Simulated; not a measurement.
## Li2TeH2O (built on the sites of a database entry of LiHO): following an unstable mode

Wanted: the energy along a soft mode of Li2TeH2O (built on the sites of a database entry of LiHO) and the structure at the end.

Method: DFT PBEsol, scalar-relativistic, plane waves, PAW.

Most raw output is cut from this account.

The structure was built from a prototype and need not be the compound's stable phase.

## Step 1: The starting structure

It takes space group P4mm (No. 99, tetragonal). Conventional cell: a = 4.245 Å, b = 4.245 Å, c = 4.281 Å, α = 90.00°, β = 90.00°, γ = 90.00°. Li has 2 O at 2.14 Å and 4 H at 2.25 to 2.48 Å and 2 Te at 2.81 Å nearest. H has 1 O at 0.98 Å nearest. H has 1 Te at 1.69 Å nearest. Nearest to O lie 1 H at 0.98 Å and 4 Li at 2.14 Å. Nearest to Te lie 2 H at 1.69 to 2.59 Å and 4 Li at 2.81 Å. Farther neighbours and most contacts between anions are not listed.

## Step 2: Response at finite wavevector

The cell comes from relaxations at this level that are not shown. Stability and thermal properties need the whole zone. Linear response on a 4×4×4 q mesh gives force constants as far as a supercell of that size would.

Contents of input.yaml:

```yaml
crystal:
  lattice:
    - [4.244766006, 0.0, 0.0]
    - [0.0, 4.244766006, 0.0]
    - [0.0, 0.0, 4.2805578995]
  atoms:
    - { symbol: Li, position: [0.0, 0.0, 0.1464530351] }
    - { symbol: Li, position: [0.5, 0.5, 0.1464530351] }
    - { symbol: H, position: [0.0, 0.5, 0.4478791557] }
    - { symbol: H, position: [0.5, 0.0, 0.323172483] }
    - { symbol: O, position: [0.0, 0.5, 0.2185863985] }
    - { symbol: Te, position: [0.5, 0.0, 0.7174558926] }
kpoints:
  mp_grid: { grid: [8, 8, 8] }
hamiltonian:
  xc: pbesol
scf:
  occupations: { method: gaussian, width: 0.01 }
output:
  eigenvalues: true
phonons:
  method: dfpt
  qmesh: [4, 4, 4]
  temperatures: { t_max: 1000, t_step: 50 }
  qpath:
    path:
      - [[0.0, 0.0, 0.0], [0.0, 0.5, 0.0], [0.5, 0.5, 0.0], [0.0, 0.0, 0.0], [0.0, 0.0, 0.5], [0.0, 0.5, 0.5], [0.5, 0.5, 0.5], [0.0, 0.0, 0.5]]
      - [[0.0, 0.5, 0.0], [0.0, 0.5, 0.5]]
      - [[0.5, 0.5, 0.0], [0.5, 0.5, 0.5]]
    npoints: 10
```

Command:

```console
$ dft run input.yaml --threads 8 --pin off --max-ram 14336MiB --backend cpu --events-out ev --progress --plain --runs-dir out
```

Run time: 5.8 min. Hardware: 8 threads of AMD EPYC 9R45, shared host; peak memory 2.1 GiB; 42 min of CPU time.

This step gave:

```
gap on the k-mesh                                       : 0.1849 eV
volume per atom                                         : 12.85 Å³
sum-rule residual before enforcement                    : 2.74e-4 eV/Å²
lowest frequency on the path                            : -314.1 cm⁻¹
point group                                             : 4mm
highest frequency on the path or at a solved wavevector : 3565 cm⁻¹
highest optical mode at the zone centre (no LO-TO term) : 3564 cm⁻¹
lowest optical zone-centre mode                         : -311.7 cm⁻¹
lowest mode on the q mesh (acoustic modes at Γ apart)   : -314.1 cm⁻¹
```

Frequencies (cm⁻¹) solved at each irreducible wavevector; negative means imaginary. Frequencies by wavevector, by row:

```tsv
q in reciprocal lattice units	star	mode 1	mode 2	mode 3	mode 4	mode 16	mode 17	mode 18
0 0 0	1	-311.7	-311.7	0	0	680.1	1819	3564
0 0 0.25	2	-219.4	-219.4	52.7	52.7	678.4	1907	3565
0 0 -0.5	1	-118.5	-118.5	93.5	115.9	676.3	1960	3565
0 0.25 0	4	-301.3	-298.4	44.6	47.5	718	1818	3564
0 0.25 0.25	8	-209.7	-178.6	45.7	74.4	720.1	1902	3564
0 0.25 -0.5	4	-115.2	-29.1	70.5	108.2	722.2	1956	3565
0 -0.5 0	2	-296.4	-290.8	62.4	76	722	1818	3564
0 -0.5 0.25	4	-199.7	-169.7	55	88.9	739.2	1900	3564
0 -0.5 -0.5	2	-112.3	29.4	41.2	117	751.5	1952	3565
0.25 0.25 0	4	-307.3	-284.7	53.2	56	701.4	1818	3564
0.25 0.25 0.25	8	-190.3	-154.3	57.5	65.2	711.3	1901	3564
0.25 0.25 -0.5	4	-50.4	23	61.7	77.7	718.9	1953	3565
0.25 -0.5 0	4	-305.7	-294	63.6	77.2	699.5	1817	3564
0.25 -0.5 0.25	8	-170.9	-169.3	65.6	70.6	706.9	1900	3564
0.25 -0.5 -0.5	4	-31.6	31.2	54.5	65.7	711.9	1952	3565
-0.5 -0.5 0	1	-314.1	-314.1	-19.5	64.4	687.5	1817	3564
-0.5 -0.5 0.25	2	-169.5	-169.5	-16.5	78.5	687	1900	3564
-0.5 -0.5 -0.5	1	-12.3	29.9	29.9	89.3	685.7	1952	3564
```

Interpolated from a 4×4×4 q mesh, with the LO-TO term (at Γ the limit along the path; where Γ stands inside the path, tables give the limit on arrival). Phonon branches along the path, in cm⁻¹:

```tsv
point	branch 1	branch 2	branch 3	branch 4	branch 15	branch 16	branch 17	branch 18
Γ	-312	-308	0	0	680	713	1819	3564
halfway	-301	-298	45	48	682	718	1818	3564
X	-296	-291	62	76	684	722	1818	3564
halfway	-306	-294	64	77	686	700	1817	3564
M	-314	-314	-20	64	688	688	1817	3564
halfway	-307	-285	53	56	684	701	1818	3564
Γ	-312	-308	0	0	680	713	1819	3564
halfway	-220	-220	53	53	678	678	1907	3565
Z	-118	-118	94	116	676	676	1960	3565
halfway	-115	-29	70	108	684	722	1956	3565
R	-112	29	41	117	692	752	1952	3565
halfway	-32	31	54	66	689	712	1952	3565
A	-12	30	30	89	686	686	1952	3564
halfway	-50	23	62	78	681	719	1953	3565
Z	-118	-118	94	116	676	676	1960	3565
jump to X	-296	-291	62	76	684	722	1818	3564
halfway	-200	-170	55	89	688	739	1900	3564
R	-112	29	41	117	692	752	1952	3565
jump to M	-314	-314	-20	64	688	688	1817	3564
halfway	-170	-170	-16	78	687	687	1900	3564
A	-12	30	30	89	686	686	1952	3564
```

Symmetry leaves 18 wavevectors to solve. The lowest mode among them, the acoustic zeros apart, lies at q = (-0.5, -0.5, 0) and is imaginary, 314.1i cm⁻¹, so the energy falls along it.

## Step 3: The mode frozen in, largest atomic shift 0 Å

The mode followed lies at q = (-0.5, -0.5, 0) with frequency 314.1i cm⁻¹ and is 2-fold degenerate, the softest among the wavevectors solved. At small amplitude the distorted cell has space group no. 35 by a symmetry search on the positions. The undistorted cell that holds it gives the zero of energy on the same k mesh.

System of this step: Li2TeH2O (built on the sites of a database entry of LiHO). Symmetry: P4mm, No. 99, tetragonal system. Conventional cell: a = 4.245 Å, b = 4.245 Å, c = 4.281 Å, α = 90.00°, β = 90.00°, γ = 90.00°. Nearest to Li lie 2 O at 2.14 Å and 4 H at 2.25 to 2.48 Å and 2 Te at 2.81 Å. Nearest to H lie 1 O at 0.98 Å. Nearest to H lie 1 Te at 1.69 Å. Nearest to O lie 1 H at 0.98 Å and 4 Li at 2.14 Å. Te has 2 H at 1.69 to 2.59 Å and 4 Li at 2.81 Å nearest. Farther neighbours and most contacts between anions are not listed.

Contents of input.yaml:

```yaml
crystal:
  lattice:
    - [0.0, 0.0, -4.2805578995]
    - [-4.244766006, -4.244766006, 0.0]
    - [-4.244766006, 4.244766006, 0.0]
  atoms:
    - { symbol: Li, position: [0.8535469649, 0.0, 0.0] }
    - { symbol: Li, position: [0.8535469649, 0.5, 0.5] }
    - { symbol: Li, position: [0.8535469649, 0.0, 0.5] }
    - { symbol: Li, position: [0.8535469649, 0.5, 0.0] }
    - { symbol: H, position: [0.5521208443, 0.75, 0.25] }
    - { symbol: H, position: [0.5521208443, 0.25, 0.75] }
    - { symbol: H, position: [0.676827517, 0.25, 0.25] }
    - { symbol: H, position: [0.676827517, 0.75, 0.75] }
    - { symbol: O, position: [0.7814136015, 0.75, 0.25] }
    - { symbol: O, position: [0.7814136015, 0.25, 0.75] }
    - { symbol: Te, position: [0.2825441074, 0.25, 0.25] }
    - { symbol: Te, position: [0.2825441074, 0.75, 0.75] }
kpoints:
  mp_grid: { grid: [8, 6, 6] }
hamiltonian:
  xc: pbesol
scf:
  occupations: { method: gaussian, width: 0.01 }
output:
  forces: true
  stress: true
  eigenvalues: true
```

Elapsed: 1.4 s, on 8 threads; peak memory 0.76 GiB; 9.4 s of CPU time.

Numbers from this step:

* pressure: 6.17e-5 GPa
* gap on the k-mesh: 0.1850 eV
* energy from the undistorted cell: 0 meV/atom

The run ends at a pressure of 0.00 GPa, with forces up to 6.3e-4 eV/Å.

## Step 4: The mode frozen in, largest atomic shift 0.22 Å

The atoms are moved along the unstable eigenvector, the largest shift by 0.22 Å, with the cell fixed.

Contents of input.yaml:

```yaml
crystal:
  lattice:
    - [0.0, 0.0, -4.2805578995]
    - [-4.244766006, -4.244766006, 0.0]
    - [-4.244766006, 4.244766006, 0.0]
  atoms:
    - { symbol: Li, position: [0.8467819871, 0.0, 0.0] }
    - { symbol: Li, position: [0.8603119427, 0.5, 0.5] }
    - { symbol: Li, position: [0.8535469649, 0.0, 0.5] }
    - { symbol: Li, position: [0.8535469649, 0.5, 0.0] }
    - { symbol: H, position: [0.5521208443, 0.7522606941, 0.2477393059] }
    - { symbol: H, position: [0.5521208443, 0.2477393059, 0.7522606941] }
    - { symbol: H, position: [0.676827517, 0.2759142671, 0.2759142671] }
    - { symbol: H, position: [0.676827517, 0.7240857329, 0.7240857329] }
    - { symbol: O, position: [0.7814136015, 0.7517339475, 0.2482660525] }
    - { symbol: O, position: [0.7814136015, 0.2482660525, 0.7517339475] }
    - { symbol: Te, position: [0.2825441074, 0.2495668112, 0.2495668112] }
    - { symbol: Te, position: [0.2825441074, 0.7504331888, 0.7504331888] }
kpoints:
  mp_grid: { grid: [8, 6, 6] }
hamiltonian:
  xc: pbesol
scf:
  occupations: { method: gaussian, width: 0.01 }
output:
  forces: true
  stress: true
  eigenvalues: true
```

Run time: 1.7 s. Hardware: 8 threads; peak memory 0.81 GiB.

Numbers from this step:

```yaml
pressure: -0.1644 GPa
gap_on_the_k_mesh: 0.2773 eV
energy_from_the_undistorted_cell: -1.187 meV/atom
```

The energy, extrapolated to zero smearing, is -1.19 meV/atom against the undistorted cell.

The run ends at a pressure of -0.16 GPa, with forces up to 0.20 eV/Å.

## Step 5: Energy along the mode, all amplitudes (two of the runs are shown above)

An imaginary frequency means negative curvature, so the energy should fall and then rise again as anharmonic terms take over.

Numbers from this step:

| Quantity | Value |
| --- | --- |
| depth at the lowest point sampled | 1.187 meV/atom |
| largest atomic shift at that point | 0.22 Å |

Table of energy from the parent by largest atomic shift:

```tsv
largest atomic shift (Å)	energy from the parent (meV/atom)
0.000	0
0.040	-0.059
0.080	-0.228
0.140	-0.629
0.220	-1.19
0.320	-1.16
0.450	2.17
0.600	14.6
```

Displacement at unit largest shift by atom:

```tsv
atom	x (Å)	y (Å)	z (Å)	size
Li1	0.00	0.00	0.13	0.13
Li2	0.00	0.00	-0.13	0.13
Li3	0.00	0.00	0.00	0.00
Li4	0.00	0.00	0.00	0.00
H5	0.00	-0.09	0.00	0.09
H6	0.00	0.09	0.00	0.09
H7	-1.00	0.00	0.00	1.00
H8	1.00	0.00	0.00	1.00
O9	0.00	-0.07	0.00	0.07
O10	0.00	0.07	0.00	0.07
Te11	0.02	0.00	0.00	0.02
Te12	-0.02	0.00	0.00	0.02
```

The lowest of the steps tried is at 0.22 Å, 1.19 meV/atom below the parent; the bottom of the well need not coincide with a step.

## Step 6: Relaxation from the frozen mode

Starting from the lowest point found, all atoms and the cell are let go, so that strain and other modes of the same symmetry can join in.

input.yaml, as its differences from that of step 4:

```diff
@@ -28 +28,6 @@
   eigenvalues: true
+relax:
+  adjacent_minimum: "off"
+  f_tol: 0.002
+  max_steps: 120
+  cell: { stress_tol: 0.03 }
```

Wall time 58 s (8 threads); peak memory 0.9 GiB; 7.1 min of CPU time.

Relaxation path (22 of 34):

```tsv
step	energy less that of the first step (eV)	largest force component (eV/Å)	pressure (GPa)	volume (Å³)
1	0.0000	0.1635	-0.16	154.25
3	-0.0229	0.1058	-0.01	154.48
4	-0.0490	0.1407	0.00	154.68
6	-0.1729	0.2041	-0.08	156.24
7	-0.2648	0.3310	-0.26	157.24
9	-0.4696	0.3192	-0.42	158.83
10	-0.5889	0.3157	0.04	159.20
12	-0.8222	0.2962	-0.13	158.56
14	-0.9155	0.2814	-0.48	156.22
15	-0.9406	0.1012	0.08	156.20
17	-0.9397	0.0672	0.03	157.79
18	-0.9452	0.0805	0.18	156.70
20	-0.9458	0.0014	0.00	157.17
21*	-0.9781	0.0172	0.23	157.17
23	-0.9832	0.0122	-0.01	159.43
25	-0.9834	0.0034	0.00	159.39
26	-0.9834	0.0023	0.00	159.40
28	-0.9834	0.0003	0.00	159.41
29*	-0.9868	0.0018	0.00	159.41
31	-0.9867	0.0039	0.00	159.58
32	-0.9867	0.0025	0.00	159.56
34*	-0.9869	0.0008	0.00	159.54
```

Relaxation steps marked * repeat the geometry before them on a plane-wave basis chosen anew for their cell, so energy and pressure can jump there. Other such steps can lie between the rows shown. Relaxation steps 2, 14, 17 were tried and not accepted.

The run keeps the 4 symmetry operations that it works with, so distortions that break them were not tested.

```tsv
cell as run	before	after	change
a (Å)	4.281	4.868	+13.7 %
b (Å)	6.003	5.726	-4.6 %
c (Å)	6.003	5.726	-4.6 %
α (°)	90.00	91.82	+2.0 %
volume (Å³/atom)	12.85	13.29	+3.4 %
```

The atoms that moved most (Å, as changes of fractional coordinates times the final cell):

```tsv
atom	dx	dy	dz	length
H8	1.159	0.000	1.472	1.873
H7	-1.159	0.000	1.472	1.873
Te12	-0.334	0.000	-0.302	0.451
Te11	0.334	0.000	-0.302	0.451
H5	0.000	0.115	-0.417	0.433
H6	0.000	-0.115	-0.417	0.433
Li3	0.000	0.000	-0.351	0.351
Li4	0.000	0.000	-0.351	0.351
```

Final coordinates:

```
Li H O Te
1.0
     0.00000    0.00000   -4.86849
    -3.98406   -4.11254    0.00000
    -3.98406    4.11254    0.00000
Li H O Te
4 4 2 2
Direct
  0.84759 0.00000 0.00000
  0.90939 0.50000 0.50000
  0.92555 0.00000 0.50000
  0.92555 0.50000 0.00000
  0.63783 0.73831 0.26169
  0.63783 0.26169 0.73831
  0.37444 0.42132 0.42132
  0.37444 0.57868 0.57868
  0.83902 0.73317 0.26683
  0.83902 0.26683 0.73317
  0.34468 0.20764 0.20764
  0.34468 0.79236 0.79236
```

This step gave:

```
pressure          : -1.89e-4 GPa
gap on the k-mesh : 0.1441 eV
volume per atom   : 13.29 Å³
```

The distorted start has space group Cmm2; the relaxation ends in Cmm2.

## Step 7: Outcome

```json
{
 "unstable mode of the parent": "q = (-0.5, -0.5, 0), 314i cm⁻¹",
 "depth at the lowest point sampled": "1.19 meV/atom",
 "largest atomic shift at that point": "0.22 Å",
 "space group reached (within 0.01 Å)": "Cmm2",
 "energy gained over the parent (first relaxation, on the mesh of the frozen mode)": "83.4 meV/atom",
 "volume per atom, phase reached": "13.3 Å³",
 "gap on the k-mesh, phase reached": "0.144 eV"
}
```

Along this mode the structure falls into Cmm2, 83.4 meV/atom below the parent. At the parent's cell the well is 1.187 meV/atom deep on the steps tried, with its lowest point at a shift of 0.22 Å. Relaxing atoms and cell changes the gain by +82.24 meV/atom against the lowest step (energies at zero smearing). Most of the total comes from this relaxation. The modes of the phase reached were not computed on this path. Of the 6 patterns followed to their end from this parent, this one ends 17.3 meV/atom above the lowest, P2. Another end point lies within 1 meV/atom; how such a difference moves with mesh and cutoff was not tested. Each path keeps the symmetry of its pattern, so a lower phase may lie along a pattern not tried. The program warns that the interpolation holds no quadrupole term, so branches close to Γ can be off in this crystal. Spin-orbit coupling is left out, which can matter for the heavy elements here. A phonon run warned that its eigensolver left some bands unconverged in a pass. The starting cell was built on a prototype and not taken from a measurement, so the phase need not exist.

[Logs are printed without paths, hosts, clocks, repeated set-up lines and the standing remarks that a program may print on its own settings, such as how far it seeks lower states.]

[Hosts, paths, dates, database ids (printed as entryN), source tags and the programs' standing remarks are cut or masked in the printed files.]
